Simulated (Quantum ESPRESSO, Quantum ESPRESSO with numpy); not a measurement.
# GaAs (2H polytype, cell built by hand): Seebeck coefficient, 300 K against p-type doping, fitted and tested on a withheld row

System: GaAs (2H polytype, cell built by hand), 2 Ga and 2 As in the cell, space group P6_3mc. Cell as run: a = 3.986, b = 3.986, c = 6.571 Å, angles 90.0, 90.0, 120.0°, 4 atoms. From the study “Carriers in GaAs (2H polytype, cell built by hand)”.

Method: DFT PBEsol, scalar-relativistic, plane waves, GBRV ultrasoft pseudopotentials (Quantum ESPRESSO 7.5). Settings shared by all rows: cutoff 45 Ry. Semilocal functionals usually give gaps that are too small, and light masses that are too light along with them. Spin–orbit coupling is left out, which can shift and split bands of the heavier elements. The cell was built by hand with ideal stacking and relaxed free-standing, without a substrate.

Mean of the diagonal.

Computed values, one withheld:

| p-type doping (cm⁻³) | Seebeck coefficient, 300 K (μV/K) |
| --- | --- |
| 1.000e17 | 677.6 |
| 1.000e18 | 479.9 |
| 3.000e18 | ? |
| 1.000e19 | 284.0 |
| 3.000e19 | 195.1 |
| 1.000e20 | 111.0 |
| 3.000e20 | 59.6 |
| 1.000e21 | 37.2 |

**Question.** Fit the rows given and predict the Seebeck coefficient, 300 K at p-type doping = 3.000e18 cm⁻³.

**Law.** For a non-degenerate semiconductor the Seebeck coefficient moves by (k/e) ln 10 = 198 μV/K for each decade of carriers, a straight line in log10 n. Only rows with |S| over 200 μV/K (a picked bound, near the onset of degeneracy) and past any maximum of |S| are used. In symbols, S = c0 + c1 log10 n, with Seebeck coefficient, 300 K in μV/K.

**Fit.** Least squares on 3 rows: the means are 18 for log10 n and 480.5 for the value; the sums about the means are Sxx = 2 and Sxy = -393.6. So c1 = Sxy/Sxx = -196.8 and c0 = 480.5 − c1 × 18 = 4022.9.

```csv
p-type doping (cm⁻³),log10 n,computed,fit,computed − fit
1.000e17,17,677.6,677.30,0.30
1.000e18,18,479.9,480.50,-0.60
1.000e19,19,284.0,283.70,0.30
```

The slope is -197 μV/K a decade, 99 % of the non-degenerate 198.

**Prediction.** At p-type doping = 3.000e18 cm⁻³, log10 n = 18.477, so the law predicts 386.63 μV/K. The computed value is 385.8 μV/K, 0.83 below the prediction (0.2 % of it). The row lies between fitted rows, so this is an interpolation.

Wall times in the study that this comes from, which may hold more runs than are used here (Quantum ESPRESSO's pw.x, PBEsol, GaAs, 4 atoms, cutoff 45 Ry), all on 4 MPI ranks of Intel Xeon at 2.70GHz, shared host:

| run | k-mesh | dense mesh | runs | wall time |
| --- | --- | --- | --- | --- |
| SCF | 6×6×4 | – | 1 | 17 s |
| cell relaxation | 9×9×6 | – | 1 | 3.2 min |
| SCF | 9×9×6 | – | 1 | 33 s |
| states at fixed density | 18×18×8 | 18×18×8 | 1 | 66 s |
| bands at fixed density | – | – | 3 | 12 to 85 s each |

Each time is that of one step. Some steps read the files of earlier runs, which need not all be listed here.

[Launcher and loader lines and one remark on files are left out of these logs.]

[Logs are printed without paths, hosts, clocks, repeated set-up lines and the standing remarks that a program may print on its own settings, such as how far it seeks lower states.]

[Hosts, paths, dates, database ids (printed as entryN), source tags and the programs' standing remarks are cut or masked in the printed files.]
